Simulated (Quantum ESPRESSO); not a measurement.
# ordered Ga(1-x)Al(x)P in the cubic cell, stepped through the share x of Al, part 5 of 6

Wanted: a table for ordered Ga(1-x)Al(x)P in the cubic cell against the share x of Al, and what can be fitted to it.

Quantum ESPRESSO 7.5; plane-wave DFT, PBE, GBRV ultrasoft pseudopotentials.

So far. Step 2 (Variable-cell relaxation, 0):  The last row is no step: it is a fresh SCF in the final cell with a new plane-wave basis, +1 meV from the row before. Step 5 (Relaxing cell and ions, 0.25):  The last row is no step: it is a fresh SCF in the final cell with a new plane-wave basis, +1 meV from the row before.

## 8. Variable-cell relaxation, 0.5

System of this step: Ga(1-x)Al(x)P, x = 2/4, cubic cell. The structure is tetragonal, space group P-4m2 (No. 115). The conventional cell has a = 3.896 Å, b = 3.896 Å, c = 5.510 Å, α = 90.00°, β = 90.00°, γ = 90.00°. Nearest to Al lie 4 P at 2.39 Å. Nearest to Ga lie 4 P at 2.39 Å. P has 2 Al at 2.39 Å and 2 Ga at 2.39 Å nearest. Farther neighbours are not listed.

Input file m2.relax.in:

```
&control
  prefix = 'm2.relax'
  outdir = './out'
  pseudo_dir = './pseudo'
  nstep = 60
  forc_conv_thr = 0.0004
  calculation = 'vc-relax'
/
&system
  ibrav = 0
  nat = 8
  ntyp = 3
  ecutwfc = 50
  ecutrho = 250
  occupations = 'fixed'
/
&electrons
  conv_thr = 1e-10
  mixing_beta = 0.6
  electron_maxstep = 120
/
&ions
/
&cell
  cell_dofree = 'xyz'
  press_conv_thr = 0.3
/
ATOMIC_SPECIES
  Al  26.9815  al_pbe_v1.uspp.F.UPF
  Ga  69.7230  ga_pbe_v1.4.uspp.F.UPF
  P   30.9738  p_pbe_v1.5.uspp.F.UPF
CELL_PARAMETERS angstrom
  5.51000000000000 0.00000000000000 0.00000000000000
  0.00000000000000 5.51000000000000 0.00000000000000
  0.00000000000000 0.00000000000000 5.51000000000000
ATOMIC_POSITIONS crystal
  Al  0.000000000000 0.000000000000 0.000000000000
  Ga  0.500000000000 0.500000000000 0.000000000000
  Al  0.500000000000 0.000000000000 0.500000000000
  Ga  0.000000000000 0.500000000000 0.500000000000
  P   0.250000000000 0.250000000000 0.250000000000
  P   0.750000000000 0.750000000000 0.250000000000
  P   0.750000000000 0.250000000000 0.750000000000
  P   0.250000000000 0.750000000000 0.750000000000
K_POINTS automatic
  4 4 4 0 0 0
```

On the command line:

```sh
$ OMP_NUM_THREADS=1 mpirun -n 4 pw.x -nk 4 -in m2.relax.in > m2.relax.out
```

Output:

```text
[banner, memory and clock lines left out]
Program PWSCF v.7.5 starts
[...]
Message from routine setup:
[...]
number of electrons       =        64.00
     number of Kohn-Sham states=           32
     kinetic-energy cutoff     =      50.0000  Ry
     charge density cutoff     =     250.0000  Ry
[...]
number of k points=    18
[...]
Dense  grid:    75421 G-vectors     FFT dimensions: (  54,  54,  54)
[...]
Starting wfcs are   48 randomized atomic wfcs
[...]
estimated scf accuracy    <       5.13706369 Ry
[...]
estimated scf accuracy    <       2.57006738 Ry
[...]
estimated scf accuracy    <       0.08285294 Ry
[...]
estimated scf accuracy    <       0.00450625 Ry
[...]
estimated scf accuracy    <       0.00192411 Ry
[...]
estimated scf accuracy    <       0.00050579 Ry
[...]
estimated scf accuracy    <       0.00000500 Ry
[...]
estimated scf accuracy    <       0.00000367 Ry
[...]
estimated scf accuracy    <       0.00000195 Ry
[...]
estimated scf accuracy    <       0.00000005 Ry
[...]
estimated scf accuracy    <       0.00000009 Ry
[...]
estimated scf accuracy    <          9.0E-09 Ry
[...]
estimated scf accuracy    <          1.6E-10 Ry
[...]
highest occupied level (ev):     6.0262
!    total energy              =    -906.48120826 Ry
     estimated scf accuracy    <          3.5E-11 Ry
[...]
one-electron contribution =    -905.20432726 Ry
     hartree contribution      =     474.58402652 Ry
     xc contribution           =    -129.38583380 Ry
     ewald contribution        =    -346.47507373 Ry
     convergence has been achieved in  14 iterations
[...]
Total force =     0.007681     Total SCF correction =     0.000011
[...]
estimated scf accuracy    <       0.00000722 Ry
[...]
estimated scf accuracy    <       0.00000472 Ry
[...]
estimated scf accuracy    <       0.00000009 Ry
[...]
estimated scf accuracy    <       0.00000006 Ry
[...]
estimated scf accuracy    <          9.7E-09 Ry
[...]
estimated scf accuracy    <          2.1E-09 Ry
[...]
estimated scf accuracy    <          1.0E-10 Ry
[...]
highest occupied level (ev):     6.0381
!    total energy              =    -906.48127455 Ry
     estimated scf accuracy    <          7.7E-12 Ry
[...]
one-electron contribution =    -904.76524312 Ry
     hartree contribution      =     474.39265418 Ry
     xc contribution           =    -129.39073548 Ry
     ewald contribution        =    -346.71795012 Ry
     convergence has been achieved in   8 iterations
[...]
Total force =     0.005488     Total SCF correction =     0.000005
[...]
estimated scf accuracy    <       0.00001495 Ry
[...]
estimated scf accuracy    <       0.00000960 Ry
[...]
estimated scf accuracy    <       0.00000018 Ry
[...]
estimated scf accuracy    <       0.00000012 Ry
[...]
estimated scf accuracy    <       0.00000002 Ry
[...]
estimated scf accuracy    <          4.8E-09 Ry
[...]
estimated scf accuracy    <          1.9E-10 Ry
[...]
estimated scf accuracy    <          1.1E-11 Ry
[...]
estimated scf accuracy    <          2.6E-12 Ry
[...]
highest occupied level (ev):     6.0524
!    total energy              =    -906.48132676 Ry
     estimated scf accuracy    <          5.6E-13 Ry
[...]
one-electron contribution =    -904.16490102 Ry
     hartree contribution      =     474.12663960 Ry
     xc contribution           =    -129.39670659 Ry
     ewald contribution        =    -347.04635875 Ry
     convergence has been achieved in  10 iterations
[...]
Total force =     0.002197     Total SCF correction =     0.000001
[...]
estimated scf accuracy    <       0.00000463 Ry
[...]
estimated scf accuracy    <       0.00000291 Ry
[...]
estimated scf accuracy    <       0.00000006 Ry
[...]
estimated scf accuracy    <       0.00000004 Ry
[...]
estimated scf accuracy    <          6.2E-09 Ry
[...]
estimated scf accuracy    <          2.3E-09 Ry
[...]
estimated scf accuracy    <          5.1E-12 Ry
[...]
estimated scf accuracy    <          1.3E-11 Ry
[...]
estimated scf accuracy    <          1.2E-11 Ry
[...]
estimated scf accuracy    <          1.2E-12 Ry
[...]
highest occupied level (ev):     6.0573
!    total energy              =    -906.48133511 Ry
     estimated scf accuracy    <          9.4E-13 Ry
[...]
one-electron contribution =    -903.86164126 Ry
     hartree contribution      =     473.98776635 Ry
     xc contribution           =    -129.39896095 Ry
     ewald contribution        =    -347.20849924 Ry
     convergence has been achieved in  11 iterations
[...]
Total force =     0.000265     Total SCF correction =     0.000002
[...]
estimated scf accuracy    <       0.00000003 Ry
[...]
estimated scf accuracy    <       0.00000001 Ry
[...]
estimated scf accuracy    <          5.7E-10 Ry
[...]
estimated scf accuracy    <          1.3E-10 Ry
[...]
estimated scf accuracy    <          9.1E-12 Ry
[...]
highest occupied level (ev):     6.0556
!    total energy              =    -906.48133569 Ry
     estimated scf accuracy    <          9.1E-13 Ry
[...]
one-electron contribution =    -903.86075773 Ry
     hartree contribution      =     473.98395691 Ry
     xc contribution           =    -129.39838784 Ry
     ewald contribution        =    -347.20614704 Ry
     convergence has been achieved in   6 iterations
[...]
Total force =     0.000082     Total SCF correction =     0.000001
[...]
estimated scf accuracy    <       0.00000001 Ry
[...]
estimated scf accuracy    <          2.2E-09 Ry
[...]
estimated scf accuracy    <          2.6E-10 Ry
[...]
estimated scf accuracy    <          2.0E-11 Ry
[...]
estimated scf accuracy    <          1.8E-12 Ry
[...]
highest occupied level (ev):     6.0538
!    total energy              =    -906.48133606 Ry
     estimated scf accuracy    <          1.9E-13 Ry
[...]
one-electron contribution =    -903.87051843 Ry
     hartree contribution      =     473.98523234 Ry
     xc contribution           =    -129.39777038 Ry
     ewald contribution        =    -347.19827959 Ry
     convergence has been achieved in   6 iterations
[...]
Total force =     0.000001     Total SCF correction =     0.000000
[...]
number of electrons       =        64.00
     number of Kohn-Sham states=           32
     kinetic-energy cutoff     =      50.0000  Ry
     charge density cutoff     =     250.0000  Ry
[...]
number of k points=    18
[...]
Dense  grid:    75013 G-vectors     FFT dimensions: (  54,  54,  54)
[...]
Starting wfcs are   48 randomized atomic wfcs
[...]
estimated scf accuracy    <       6.55880148 Ry
[...]
estimated scf accuracy    <       4.19903603 Ry
[...]
estimated scf accuracy    <       0.19363891 Ry
[...]
estimated scf accuracy    <       0.01710679 Ry
[...]
estimated scf accuracy    <       0.00326524 Ry
[...]
estimated scf accuracy    <       0.00086515 Ry
[...]
estimated scf accuracy    <       0.00002328 Ry
[...]
estimated scf accuracy    <       0.00002519 Ry
[...]
estimated scf accuracy    <       0.00000227 Ry
[...]
estimated scf accuracy    <       0.00000020 Ry
[...]
estimated scf accuracy    <       0.00000004 Ry
[...]
estimated scf accuracy    <          3.9E-09 Ry
[...]
estimated scf accuracy    <          1.4E-09 Ry
[...]
estimated scf accuracy    <          1.9E-11 Ry
[...]
estimated scf accuracy    <          7.7E-12 Ry
[...]
estimated scf accuracy    <          1.0E-12 Ry
[...]
highest occupied level (ev):     6.0538
!    total energy              =    -906.48131160 Ry
     estimated scf accuracy    <          3.4E-13 Ry
[...]
one-electron contribution =    -903.87049060 Ry
     hartree contribution      =     473.98522837 Ry
     xc contribution           =    -129.39776979 Ry
     ewald contribution        =    -347.19827959 Ry
     convergence has been achieved in  17 iterations
[...]
Total force =     0.000000     Total SCF correction =     0.000001
[...]
```

Wall time 3.7 min (4 MPI ranks of Arm Neoverse V1, shared host); peak memory 0.73 GiB; 15 min of CPU time.

Relaxation path:

```csv
step,energy less that of the first step (eV),largest force (eV/Å),volume (Å³)
1,0.0000,0.0987,167.28
2,-0.0009,0.0706,167.09
3,-0.0016,0.0282,166.86
4,-0.0017,0.0034,166.77
5,-0.0017,0.0011,166.79
6,-0.0017,0.0000,166.82
7,-0.0014,0.0000,166.82
```

| cell as run | before | after | change |
| --- | --- | --- | --- |
| a (Å) | 5.510 | 5.506 | -0.1 % |
| b (Å) | 5.510 | 5.503 | -0.1 % |
| c (Å) | 5.510 | 5.506 | -0.1 % |
| volume (Å³/atom) | 20.91 | 20.85 | -0.3 % |

 The last row is no step: it is a fresh SCF in the final cell with a new plane-wave basis, +0 meV from the row before.

Numbers from this step:

* free energy: -12333.3065 eV
* valence top, on the run's zero: 6.054 eV

## 9. SCF with pw.x, 0.5

Input file m2.scf.in:

```
&control
  prefix = 'm2.scf'
  outdir = './out'
  pseudo_dir = './pseudo'
  calculation = 'scf'
  tprnfor = .true.
/
&system
  ibrav = 0
  nat = 8
  ntyp = 3
  ecutwfc = 40
  ecutrho = 200
  occupations = 'fixed'
  nbnd = 36
/
&electrons
  conv_thr = 1e-09
  mixing_beta = 0.6
  electron_maxstep = 120
/
ATOMIC_SPECIES
  Al  26.9815  al_pbe_v1.uspp.F.UPF
  Ga  69.7230  ga_pbe_v1.4.uspp.F.UPF
  P   30.9738  p_pbe_v1.5.uspp.F.UPF
CELL_PARAMETERS angstrom
  5.50594009900000 0.00000000000000 0.00000000000000
  0.00000000000000 5.50278260500000 0.00000000000000
  0.00000000000000 0.00000000000000 5.50594009900000
ATOMIC_POSITIONS crystal
  Al  0.000000000000 0.000000000000 0.000000000000
  Ga  0.500000000000 0.500000000000 0.000000000000
  Al  0.500000000000 0.000000000000 0.500000000000
  Ga  0.000000000000 0.500000000000 0.500000000000
  P   0.249999999900 0.248702642000 0.249999999900
  P   0.750000000100 0.751297358000 0.249999999900
  P   0.750000000100 0.248702642000 0.750000000100
  P   0.249999999900 0.751297358000 0.750000000100
K_POINTS automatic
  6 6 6 0 0 0
```

On the command line:

```sh
$ OMP_NUM_THREADS=1 mpirun -n 4 pw.x -nk 4 -in m2.scf.in > m2.scf.out
```

Output:

```text
[banner, memory and clock lines left out]
Program PWSCF v.7.5 starts
[...]
Message from routine setup:
[...]
number of electrons       =        64.00
     number of Kohn-Sham states=           36
     kinetic-energy cutoff     =      40.0000  Ry
     charge density cutoff     =     200.0000  Ry
[...]
number of k points=    40
[...]
Dense  grid:    53787 G-vectors     FFT dimensions: (  48,  48,  48)
[...]
Starting wfcs are   48 randomized atomic wfcs
[...]
estimated scf accuracy    <       5.42105197 Ry
[...]
estimated scf accuracy    <       2.92181834 Ry
[...]
estimated scf accuracy    <       0.10632652 Ry
[...]
estimated scf accuracy    <       0.01047333 Ry
[...]
estimated scf accuracy    <       0.00308960 Ry
[...]
estimated scf accuracy    <       0.00026512 Ry
[...]
estimated scf accuracy    <       0.00000734 Ry
[...]
estimated scf accuracy    <       0.00000531 Ry
[...]
estimated scf accuracy    <       0.00000025 Ry
[...]
estimated scf accuracy    <       0.00000010 Ry
[...]
estimated scf accuracy    <          5.6E-09 Ry
[...]
highest occupied, lowest unoccupied level (ev):     6.0529    7.7193
!    total energy              =    -906.47640286 Ry
     estimated scf accuracy    <          1.6E-10 Ry
[...]
one-electron contribution =    -903.87334117 Ry
     hartree contribution      =     473.99405047 Ry
     xc contribution           =    -129.39883259 Ry
     ewald contribution        =    -347.19827957 Ry
     convergence has been achieved in  12 iterations
[...]
Total force =     0.000048     Total SCF correction =     0.000021
[...]
```

The job ended after 56 s (4 MPI ranks; peak memory 0.56 GiB; 3.7 min of CPU time).

Numbers from this step:

```
free energy                          : -12333.2398 eV
valence top, on the run's zero       : 6.053 eV
conduction bottom, on the run's zero : 7.719 eV
gap by band count                    : 1.666 eV
```

## 10. Complex bands with pwcond.x, 0.5

Input file m2.cbs.in:

```
&inputcond
  outdir = './out'
  prefixl = 'm2.scf'
  band_file = 'm2.cbs'
  ikind = 0
  ewind = 4.0
  epsproj = 1e-05
  nz1 = 7
  energy0 = 3.5
  denergy = -0.1
/
3
  0.00000000 0.00000000 1.00000000
  0.50000000 0.00000000 1.00000000
  0.50000000 0.50000000 1.00000000
46
```

On the command line:

```sh
$ OMP_NUM_THREADS=1 mpirun -n 4 pwcond.x -in m2.cbs.in > m2.cbs.out
```

Output:

```text
[banner, memory and clock lines left out]
Program PWCOND v.7.5 starts

          URL

     ./out/m2.scf.save/

     IMPORTANT: XC functional enforced from input :
     Exchange-correlation= PBE
                           (   1   4   3   4   0   0   0)
     Any further DFT definition will be discarded
     Please, verify this is what you really want

     Reading collected, re-writing distributed wavefunctions

===== INPUT FILE containing the left lead =====

     GEOMETRY:

     lattice parameter (alat)  =      10.4047  a.u.
[...]
0.4640118  -0.0000000  -1.0000000
   0.4640367  -0.0000000  -1.0000000
 Left moving states:
   k1(2pi/a)   k2(2pi/a)   E-Ef (eV)
  -0.2081859   0.0000000  -1.0000000
  -0.2083521   0.0000000  -1.0000000
  -0.4399439  -0.0000000  -1.0000000
  -0.4399509   0.0000000  -1.0000000
  -0.4640118  -0.0000000  -1.0000000
  -0.4640367   0.0000000  -1.0000000

Note: The following floating-point exceptions are signalling: IEEE_UNDERFLOW_FLAG
Note: The following floating-point exceptions are signalling: IEEE_UNDERFLOW_FLAG
Note: The following floating-point exceptions are signalling: IEEE_UNDERFLOW_FLAG
Note: The following floating-point exceptions are signalling: IEEE_UNDERFLOW_FLAG
```

It took 20 min on 4 MPI ranks; peak memory 0.68 GiB; 82 min of CPU time.

The run finished, but its numbers are not taken as the system's. The fault: open channels inside the gap, a failure of the reduced basis.

## 11. Variable-cell relaxation, 1

System of this step: Ga(1-x)Al(x)P, x = 4/4, cubic cell. The structure is cubic, space group F-43m (No. 216). The conventional cell has a = 5.510 Å, b = 5.510 Å, c = 5.510 Å, α = 90.00°, β = 90.00°, γ = 90.00°. Nearest to Al lie 4 P at 2.39 Å. Nearest to P lie 4 Al at 2.39 Å. Farther neighbours are not listed.

Input file m3.relax.in:

```
&control
  prefix = 'm3.relax'
  outdir = './out'
  pseudo_dir = './pseudo'
  nstep = 60
  forc_conv_thr = 0.0004
  calculation = 'vc-relax'
/
&system
  ibrav = 0
  nat = 8
  ntyp = 2
  ecutwfc = 50
  ecutrho = 250
  occupations = 'fixed'
/
&electrons
  conv_thr = 1e-10
  mixing_beta = 0.6
  electron_maxstep = 120
/
&ions
/
&cell
  cell_dofree = 'xyz'
  press_conv_thr = 0.3
/
ATOMIC_SPECIES
  Al  26.9815  al_pbe_v1.uspp.F.UPF
  P   30.9738  p_pbe_v1.5.uspp.F.UPF
CELL_PARAMETERS angstrom
  5.51000000000000 0.00000000000000 0.00000000000000
  0.00000000000000 5.51000000000000 0.00000000000000
  0.00000000000000 0.00000000000000 5.51000000000000
ATOMIC_POSITIONS crystal
  Al  0.000000000000 0.000000000000 0.000000000000
  Al  0.500000000000 0.500000000000 0.000000000000
  Al  0.500000000000 0.000000000000 0.500000000000
  Al  0.000000000000 0.500000000000 0.500000000000
  P   0.250000000000 0.250000000000 0.250000000000
  P   0.750000000000 0.750000000000 0.250000000000
  P   0.750000000000 0.250000000000 0.750000000000
  P   0.250000000000 0.750000000000 0.750000000000
K_POINTS automatic
  4 4 4 0 0 0
```

On the command line:

```sh
$ OMP_NUM_THREADS=1 mpirun -n 4 pw.x -nk 4 -in m3.relax.in > m3.relax.out
```

Output:

```text
[banner, memory and clock lines left out]
Program PWSCF v.7.5 starts
[...]
Message from routine setup:
[...]
number of electrons       =        32.00
     number of Kohn-Sham states=           16
     kinetic-energy cutoff     =      50.0000  Ry
     charge density cutoff     =     250.0000  Ry
[...]
number of k points=    10
[...]
Dense  grid:    75421 G-vectors     FFT dimensions: (  54,  54,  54)
[...]
Starting wfcs are   32 randomized atomic wfcs
[...]
estimated scf accuracy    <       0.36910784 Ry
[...]
estimated scf accuracy    <       0.03280172 Ry
[...]
estimated scf accuracy    <       0.00467084 Ry
[...]
estimated scf accuracy    <       0.00078740 Ry
[...]
estimated scf accuracy    <       0.00000413 Ry
[...]
estimated scf accuracy    <       0.00000544 Ry
[...]
estimated scf accuracy    <       0.00000014 Ry
[...]
estimated scf accuracy    <       0.00000010 Ry
[...]
estimated scf accuracy    <          3.7E-09 Ry
[...]
estimated scf accuracy    <          2.1E-09 Ry
[...]
estimated scf accuracy    <          1.1E-10 Ry
[...]
highest occupied level (ev):     4.7557
!    total energy              =     -89.27118603 Ry
     estimated scf accuracy    <          5.1E-11 Ry
[...]
one-electron contribution =      13.16492136 Ry
     hartree contribution      =       7.56989258 Ry
     xc contribution           =     -40.87936400 Ry
     ewald contribution        =     -69.12663597 Ry
     convergence has been achieved in  12 iterations
[...]
Total force =     0.000001     Total SCF correction =     0.000003
[...]
estimated scf accuracy    <       0.00000012 Ry
[...]
estimated scf accuracy    <          8.1E-09 Ry
[...]
estimated scf accuracy    <          3.3E-10 Ry
[...]
highest occupied level (ev):     4.7651
!    total energy              =     -89.27119787 Ry
     estimated scf accuracy    <          4.2E-11 Ry
[...]
one-electron contribution =      13.19762354 Ry
     hartree contribution      =       7.56441948 Ry
     xc contribution           =     -40.88362818 Ry
     ewald contribution        =     -69.14961271 Ry
     convergence has been achieved in   4 iterations
[...]
Total force =     0.000000     Total SCF correction =     0.000002
[...]
estimated scf accuracy    <       0.00000023 Ry
[...]
estimated scf accuracy    <       0.00000002 Ry
[...]
estimated scf accuracy    <          6.6E-10 Ry
[...]
estimated scf accuracy    <          7.8E-11 Ry
[...]
estimated scf accuracy    <          3.7E-12 Ry
[...]
highest occupied level (ev):     4.7781
!    total energy              =     -89.27120394 Ry
     estimated scf accuracy    <          3.8E-13 Ry
[...]
one-electron contribution =      13.24332518 Ry
     hartree contribution      =       7.55679602 Ry
     xc contribution           =     -40.88959856 Ry
     ewald contribution        =     -69.18172658 Ry
     convergence has been achieved in   6 iterations
[...]
Total force =     0.000000     Total SCF correction =     0.000000
[...]
number of electrons       =        32.00
     number of Kohn-Sham states=           16
     kinetic-energy cutoff     =      50.0000  Ry
     charge density cutoff     =     250.0000  Ry
[...]
number of k points=    10
[...]
Dense  grid:    75037 G-vectors     FFT dimensions: (  54,  54,  54)
[...]
Starting wfcs are   32 randomized atomic wfcs
[...]
estimated scf accuracy    <       0.37354966 Ry
[...]
estimated scf accuracy    <       0.02584989 Ry
[...]
estimated scf accuracy    <       0.00332296 Ry
[...]
estimated scf accuracy    <       0.00051274 Ry
[...]
estimated scf accuracy    <       0.00000703 Ry
[...]
estimated scf accuracy    <       0.00002769 Ry
[...]
estimated scf accuracy    <       0.00000004 Ry
[...]
estimated scf accuracy    <       0.00000002 Ry
[...]
estimated scf accuracy    <       0.00000002 Ry
[...]
estimated scf accuracy    <       0.00000002 Ry
[...]
estimated scf accuracy    <          5.7E-11 Ry
[...]
estimated scf accuracy    <          4.0E-12 Ry
[...]
estimated scf accuracy    <          3.8E-12 Ry
[...]
estimated scf accuracy    <          4.0E-12 Ry
[...]
estimated scf accuracy    <          1.5E-12 Ry
[...]
highest occupied level (ev):     4.7781
!    total energy              =     -89.27120341 Ry
     estimated scf accuracy    <          7.6E-13 Ry
[...]
one-electron contribution =      13.24332597 Ry
     hartree contribution      =       7.55679431 Ry
     xc contribution           =     -40.88959711 Ry
     ewald contribution        =     -69.18172658 Ry
     convergence has been achieved in  16 iterations
[...]
Total force =     0.000000     Total SCF correction =     0.000000
[...]
```

Wall time 45 s (4 MPI ranks); peak memory 0.55 GiB.

Little changed from the start: no atom moved by 0.005 Å and no cell edge by 0.1 %.

 The last row is no step: it is a fresh SCF in the final cell with a new plane-wave basis, +0 meV from the row before.

Read from the output:

- free energy: -1214.5966 eV
- valence top, on the run's zero: 4.778 eV

(Part 5 of 6 ends here.)

[Logs are printed without paths, hosts, clocks, repeated set-up lines and the standing remarks that a program may print on its own settings, such as how far it seeks lower states.]

[Hosts, paths, dates, database ids (printed as entryN), source tags and the programs' standing remarks are cut or masked in the printed files.]

[Maps of the electrostatic potential energy from the unnamed code leave out the sawtooth potential of an applied field or a dipole correction, so their vacuum need not be flat; planar profiles and work functions include it.]
